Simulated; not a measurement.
**BeSe (model cell, started as wurtzite): phonon inputs changed**

Wanted: the effect of changed and faulty phonon settings on BeSe (model cell, started as wurtzite).

Main program and level: unnamed code; DFT PBEsol, scalar-relativistic, plane waves, PAW.

Report form: the programs' logs are mostly left out.

The structure was built from a prototype and need not be the compound's stable phase.

### Step 1. The starting structure

Symmetry: P6_3mc, No. 186, hexagonal system. The conventional cell has a = 3.616 Å, b = 3.616 Å, c = 5.962 Å, α = 90.00°, β = 90.00°, γ = 120.00°. Nearest to Be lie 4 Se at 2.22 to 2.23 Å. Nearest to Se lie 4 Be at 2.22 to 2.23 Å. Farther neighbours and most contacts between anions are not listed.

### Step 2. Linear response at the zone centre

The cell comes from relaxations at this level that are not shown. The zone centre comes first: it holds the modes that light can see, as far as symmetry allows. The response to a homogeneous field gives the Born charges and the dielectric tensor, and its change with displacement the Raman tensors.

Contents of input.yaml:

```yaml
crystal:
  lattice:
    - [3.616498571, 0.0, 0.0]
    - [-1.8082492855, 3.1319796352, 0.0]
    - [0.0, 0.0, 5.9620275777]
  atoms:
    - { symbol: Be, position: [0.3333333333, 0.6666666667, 0.0005601899] }
    - { symbol: Be, position: [0.6666666667, 0.3333333333, 0.5005601899] }
    - { symbol: Se, position: [0.3333333333, 0.6666666667, 0.3744398101] }
    - { symbol: Se, position: [0.6666666667, 0.3333333333, 0.8744398101] }
kpoints:
  mp_grid: { grid: [6, 6, 4] }
hamiltonian:
  xc: pbesol
scf:
  occupations: { method: fixed }
output:
  eigenvalues: true
phonons:
  method: dfpt
  dielectric: true
  rigid_motions: translations
  raman: true
```

Launch:

```console
> dft run input.yaml --threads 4 --pin off --max-ram 7168MiB --backend cpu --events-out ev --progress --plain --runs-dir out
```

Run time: 2.9 min. Hardware: 4 threads of Arm Neoverse V2, shared host; peak memory 1.6 GiB.

A gap read on the k-mesh alone can miss the band edges.

This step gave:

```
gap on the k-mesh                                       : 3.092 eV
volume per atom                                         : 16.88 Å³
sum-rule residual before enforcement                    : 2.57e-4 eV/Å²
miss of the charge sum rule                             : 0.01113 e
estimated error of the dielectric tensor                : 0.02625
estimated error of the Born charges                     : 0.02136 e
point group                                             : 6mm
highest optical mode at the zone centre (no LO-TO term) : 562.4 cm⁻¹
lowest optical zone-centre mode                         : 95.13 cm⁻¹
mean high-frequency dielectric constant                 : 6.120
largest Born charge (third of the trace)                : 1.492 e
mean static dielectric constant                         : 7.672
top of the zone-centre spectrum with the field          : 570.3 cm⁻¹
```

Without the LO-TO term. Patterns of degenerate modes are one choice out of their space. The modes at Γ (shares of kinetic energy by element, %):

| mode | frequency (cm⁻¹) | symmetry | Be % | Se % |
| --- | --- | --- | --- | --- |
| 1 | 0.0 | acoustic | 10 | 90 |
| 2 | 0.0 | acoustic | 10 | 90 |
| 3 | 0.0 | acoustic | 10 | 90 |
| 4 | 95.1 | E2 | 8 | 92 |
| 5 | 95.1 | E2 | 8 | 92 |
| 6 | 219.8 | B1 | 0 | 100 |
| 7 | 488.0 | E2 | 92 | 8 |
| 8 | 488.0 | E2 | 92 | 8 |
| 9 | 504.4 | A1 | 90 | 10 |
| 10 | 511.1 | E1 | 90 | 10 |
| 11 | 511.1 | E1 | 90 | 10 |
| 12 | 562.4 | B1 | 100 | 0 |

Displacements in mode 4 (95.1 cm⁻¹), the largest set to 1:
```
Be1 -0.04 -0.89  0.00
Be2  0.04  0.89  0.00
Se3  0.04  1.00  0.00
Se4 -0.04 -1.00  0.00
```

Displacements in mode 11 (511.1 cm⁻¹), the largest set to 1:
```
Be1  0.08  1.00  0.00
Be2  0.08  1.00  0.00
Se3 -0.01 -0.11  0.00
Se4 -0.01 -0.11  0.00
```

Before it was imposed, the acoustic sum rule was missed by 2.6e-4 eV/Å² and the charge sum rule by 0.011 e. Small misses are needed for a sound result but don't prove that mesh and cutoff are converged. The lowest optical mode is real, 95.1 cm⁻¹.

The log warns of the k mesh: “the force constants stand on the 6×6×4 k-mesh, whose period is 11.01 times the interband length at k = (0.0000, 0.0000, 0.0000), direct gap 3.968 eV, under 14: take them and everything formed from them as unconverged”.

### Step 3. Response at finite wavevector

Stability and thermal properties need the whole zone. Linear response on a 3×3×2 q mesh gives force constants as far as a supercell of that size would, and the tensors from the zone-centre run are typed in so that the long-range dipole term is interpolated apart.

input.yaml, the sections that differ from step 2:

```yaml
phonons:
  method: dfpt
  qmesh: [3, 3, 2]
  temperatures: { t_max: 1000, t_step: 50 }
  qpath:
    path:
      - [[0.0, 0.0, 0.0], [0.5, 0.0, 0.0], [0.33333333, 0.33333333, 0.0], [0.0, 0.0, 0.0], [0.0, 0.0, 0.5], [0.5, 0.0, 0.5], [0.33333333, 0.33333333, 0.5], [0.0, 0.0, 0.5]]
      - [[0.5, 0.0, 0.5], [0.5, 0.0, 0.0]]
      - [[0.33333333, 0.33333333, 0.5], [0.33333333, 0.33333333, 0.0]]
    npoints: 10
  non_analytic_term:
    high_frequency_dielectric_tensor: [[6.0621, 0.0, 0.0], [0.0, 6.0621, 0.0], [0.0, 0.0, 6.2356]]
    born_effective_charges:
      - { species: Be, tensor: [[1.4553, 0.0, 0.0], [0.0, 1.4553, 0.0], [0.0, 0.0, 1.5658]] }
      - { species: Be, tensor: [[1.4553, 0.0, 0.0], [0.0, 1.4553, 0.0], [0.0, 0.0, 1.5658]] }
      - { species: Se, tensor: [[-1.4553, 0.0, 0.0], [0.0, -1.4553, 0.0], [0.0, 0.0, -1.5658]] }
      - { species: Se, tensor: [[-1.4553, 0.0, 0.0], [0.0, -1.4553, 0.0], [0.0, 0.0, -1.5658]] }
    source: "zone-centre run at this cell"
# crystal, kpoints, hamiltonian, scf, output: as in step 2
```

It took 91 s on 4 threads; peak memory 0.65 GiB; 5.8 min of CPU time.

Numbers from this step:

| Quantity | Value |
| --- | --- |
| sum-rule residual before enforcement | 2.78e-4 eV/Å² |
| lowest frequency on the path | 0 cm⁻¹ |
| highest frequency on the path or at a solved wavevector | 587.5 cm⁻¹ |
| lowest mode on the q mesh (acoustic modes at Γ apart) | 73.65 cm⁻¹ |

Frequencies (cm⁻¹) solved at each irreducible wavevector; negative means imaginary. Frequencies by wavevector, by row:

| q in reciprocal lattice units | star | mode 1 | mode 2 | mode 3 | mode 4 | mode 10 | mode 11 | mode 12 |
| --- | --- | --- | --- | --- | --- | --- | --- | --- |
| 0 0 0 | 1 | 0 | 0 | 0 | 95.1 | 511.1 | 511.1 | 562.4 |
| 0 0 -0.5 | 1 | 73.7 | 73.7 | 73.7 | 73.7 | 500.2 | 566.5 | 566.5 |
| 0 0.3333 0 | 6 | 87.4 | 105.7 | 128 | 169.1 | 499.3 | 541.2 | 572 |
| 0 0.3333 -0.5 | 6 | 113.4 | 113.4 | 128.9 | 128.9 | 480.6 | 580.3 | 580.3 |
| 0.3333 0.3333 0 | 2 | 154.8 | 154.8 | 156.4 | 182.6 | 517.1 | 518.9 | 518.9 |
| 0.3333 0.3333 -0.5 | 2 | 119.2 | 119.2 | 172.5 | 172.5 | 489.3 | 554.8 | 554.8 |

Symmetry leaves 6 wavevectors to solve. The lowest mode among them, the acoustic zeros apart, lies at q = (0, 0, -0.5) and is real, 73.7 cm⁻¹.

### Step 4. Test: looser force threshold

The change under test: looser force threshold. Small displacements give small forces, which a loose threshold can swamp. Against the base run the input also has finite displacements, to which this key belongs, in place of linear response, in the unit cell, no typed dielectric and Born tensors and a cap on SCF iterations.

input.yaml, the sections that differ from step 3:

```yaml
scf:
  occupations: { method: fixed }
  max_iter: 100
phonons:
  method: fd
  supercell: [1, 1, 1]
  dr2_threshold: 0.0001
  amplitude: 0.002
# crystal, kpoints, hamiltonian, output: as in step 3
```

Run time: 3.3 s. Hardware: 4 threads; peak memory 0.42 GiB.

The run finished. A setting was moved off its sound value on purpose, so it serves as a test and not as the result.

The fault put into the input: a force threshold too loose for the displacement.

### Step 5. Test: response accuracy low

The change under test: response accuracy low. The key sets when the response loops end. Against the base run the input also has a 2×2×2 q mesh and its own field response in place of the typed tensors.

input.yaml, the sections that differ from step 4:

```yaml
scf:
  occupations: { method: fixed }
phonons:
  method: dfpt
  dielectric: true
  rigid_motions: translations
  qmesh: [2, 2, 2]
  temperatures: { t_max: 1000, t_step: 50 }
  qpath:
    path:
      - [[0.0, 0.0, 0.0], [0.5, 0.0, 0.0], [0.33333333, 0.33333333, 0.0], [0.0, 0.0, 0.0], [0.0, 0.0, 0.5], [0.5, 0.0, 0.5], [0.33333333, 0.33333333, 0.5], [0.0, 0.0, 0.5]]
      - [[0.5, 0.0, 0.5], [0.5, 0.0, 0.0]]
      - [[0.33333333, 0.33333333, 0.5], [0.33333333, 0.33333333, 0.0]]
    npoints: 10
  response_accuracy: low
# crystal, kpoints, hamiltonian, output: as in step 4
```

The job ended after 49 s (4 threads; peak memory 0.8 GiB; 3.1 min of CPU time).

Numbers from this step:

```
sum-rule residual before enforcement                    : 2.56e-4 eV/Å²
miss of the charge sum rule                             : 0.001532 e
estimated error of the dielectric tensor                : 0.02349
estimated error of the Born charges                     : 0.01776 e
highest frequency on the path or at a solved wavevector : 590.1 cm⁻¹
mean high-frequency dielectric constant                 : 6.114
largest Born charge (third of the trace)                : 1.491 e
mean static dielectric constant                         : 7.664
```

Frequencies (cm⁻¹) solved at each irreducible wavevector; negative means imaginary. Frequencies by wavevector, by row:

| q in reciprocal lattice units | star | mode 1 | mode 2 | mode 3 | mode 4 | mode 10 | mode 11 | mode 12 |
| --- | --- | --- | --- | --- | --- | --- | --- | --- |
| 0 0 0 | 1 | 0 | 0 | 0 | 95.1 | 511.1 | 511.1 | 562.4 |
| 0 0 -0.5 | 1 | 73.7 | 73.7 | 73.7 | 73.7 | 500.2 | 566.5 | 566.5 |
| 0 -0.5 0 | 3 | 95.7 | 132.8 | 133.3 | 172.1 | 498.7 | 552.7 | 567.8 |
| 0 -0.5 -0.5 | 3 | 119.3 | 119.3 | 126.8 | 126.8 | 477.4 | 589.9 | 589.9 |

Without the LO-TO term. Patterns of degenerate modes are one choice out of their space. Modes at Γ, with each element's share of the kinetic energy:

(Unchanged from step 2.)

With response accuracy low the modes at Γ move by less than 0.1 cm⁻¹.

The log warns of the k mesh: “the force constants stand on the 6×6×4 k-mesh, whose period is 11.01 times the interband length at k = (0.0000, 0.0000, 0.0000), direct gap 3.968 eV, under 14: take them and everything formed from them as unconverged”.

### Step 6. Test: Fermi-Dirac smearing 0.25 eV

The change under test: Fermi-Dirac smearing 0.25 eV. Smearing changes how the states near the Fermi level or the gap screen a displacement. Against the base run the input also has a 2×2×2 q mesh and no typed dielectric and Born tensors.

Edit input.yaml of step 5 so:

```diff
@@ -15,3 +15,3 @@
 scf:
-  occupations: { method: fixed }
+  occupations: { method: fermi_dirac, width: 0.25 }
 output:
@@ -20,4 +20,2 @@
   method: dfpt
-  dielectric: true
-  rigid_motions: translations
   qmesh: [2, 2, 2]
@@ -30,2 +28 @@
     npoints: 10
-  response_accuracy: low
```

The job ended after 58 s (4 threads; peak memory 0.84 GiB).

This step gave:

- sum-rule residual before enforcement: 2.74e-4 eV/Å²
- highest frequency on the path or at a solved wavevector: 589.9 cm⁻¹
- highest optical mode at the zone centre (no LO-TO term): 562.2 cm⁻¹
- top of the zone-centre spectrum with the field: 570.1 cm⁻¹
- lowest mode on the q mesh (acoustic modes at Γ apart): 73.64 cm⁻¹

Frequencies (cm⁻¹) solved at each irreducible wavevector; negative means imaginary. Frequencies by wavevector, by row:

| q in reciprocal lattice units | star | mode 1 | mode 2 | mode 3 | mode 4 | mode 10 | mode 11 | mode 12 |
| --- | --- | --- | --- | --- | --- | --- | --- | --- |
| 0 0 0 | 1 | 0 | 0 | 0 | 95.1 | 511 | 511 | 562.2 |
| 0 0 -0.5 | 1 | 73.6 | 73.6 | 73.6 | 73.6 | 500.1 | 566.1 | 566.1 |
| 0 -0.5 0 | 3 | 95.7 | 132.8 | 133.3 | 172.1 | 498.6 | 552.6 | 567.6 |
| 0 -0.5 -0.5 | 3 | 119.3 | 119.3 | 126.8 | 126.8 | 477.4 | 589.7 | 589.7 |

Without the LO-TO term. Patterns of degenerate modes are one choice out of their space. The modes at Γ (shares of kinetic energy by element, %):

| mode | frequency (cm⁻¹) | symmetry | Be % | Se % |
| --- | --- | --- | --- | --- |
| 1 | 0.0 | acoustic | 10 | 90 |
| 2 | 0.0 | acoustic | 10 | 90 |
| 3 | 0.0 | acoustic | 10 | 90 |
| 4 | 95.1 | E2 | 8 | 92 |
| 5 | 95.1 | E2 | 8 | 92 |
| 6 | 219.7 | B1 | 0 | 100 |
| 7 | 487.9 | E2 | 92 | 8 |
| 8 | 487.9 | E2 | 92 | 8 |
| 9 | 504.2 | A1 | 90 | 10 |
| 10 | 511.0 | E1 | 90 | 10 |
| 11 | 511.0 | E1 | 90 | 10 |
| 12 | 562.2 | B1 | 100 | 0 |

With Fermi-Dirac smearing 0.25 eV the modes at Γ move by up to 0.2 cm⁻¹. The gap is many times the width, so the smearing changes the occupations by next to nothing.

### Step 7. Summary of results

```yaml
highest_optical_mode_at_the_zone_centre_no_lo_to_term_base: 562 cm⁻¹
lowest_optical_zone_centre_mode_base: 95.1 cm⁻¹
highest_optical_mode_at_the_zone_centre_no_lo_to_term_response_accuracy_low: 562 cm⁻¹
lowest_optical_zone_centre_mode_response_accuracy_low: 95.1 cm⁻¹
highest_optical_mode_at_the_zone_centre_no_lo_to_term_fermi_dirac_smearing_0p25_ev: 562 cm⁻¹
lowest_optical_zone_centre_mode_fermi_dirac_smearing_0p25_ev: 95.1 cm⁻¹
```

Of the tests that ran, the largest move (5.9 cm⁻¹) comes with looser force threshold. With finite displacements and looser force threshold in place of linear response, the modes at Γ move by up to 5.9 cm⁻¹, and the result is not to be trusted. With response accuracy low the modes at Γ move by less than 0.1 cm⁻¹. With Fermi-Dirac smearing 0.25 eV the modes at Γ move by up to 0.2 cm⁻¹. The gap is many times the width, so the smearing changes the occupations by next to nothing. With the field response the log warns that the k mesh is coarse for the force constants too, so the frequencies may not be converged. The program warns that the interpolation holds no quadrupole term, so branches close to Γ can be off in this crystal. The starting cell was built on a prototype and not taken from a measurement, so the phase need not exist. These are harmonic frequencies at zero temperature: anharmonic shifts, linewidths and thermal expansion are left out.

[Logs are printed without paths, hosts, clocks, repeated set-up lines and the standing remarks that a program may print on its own settings, such as how far it seeks lower states.]

[Hosts, paths, dates, database ids (printed as entryN), source tags and the programs' standing remarks are cut or masked in the printed files.]
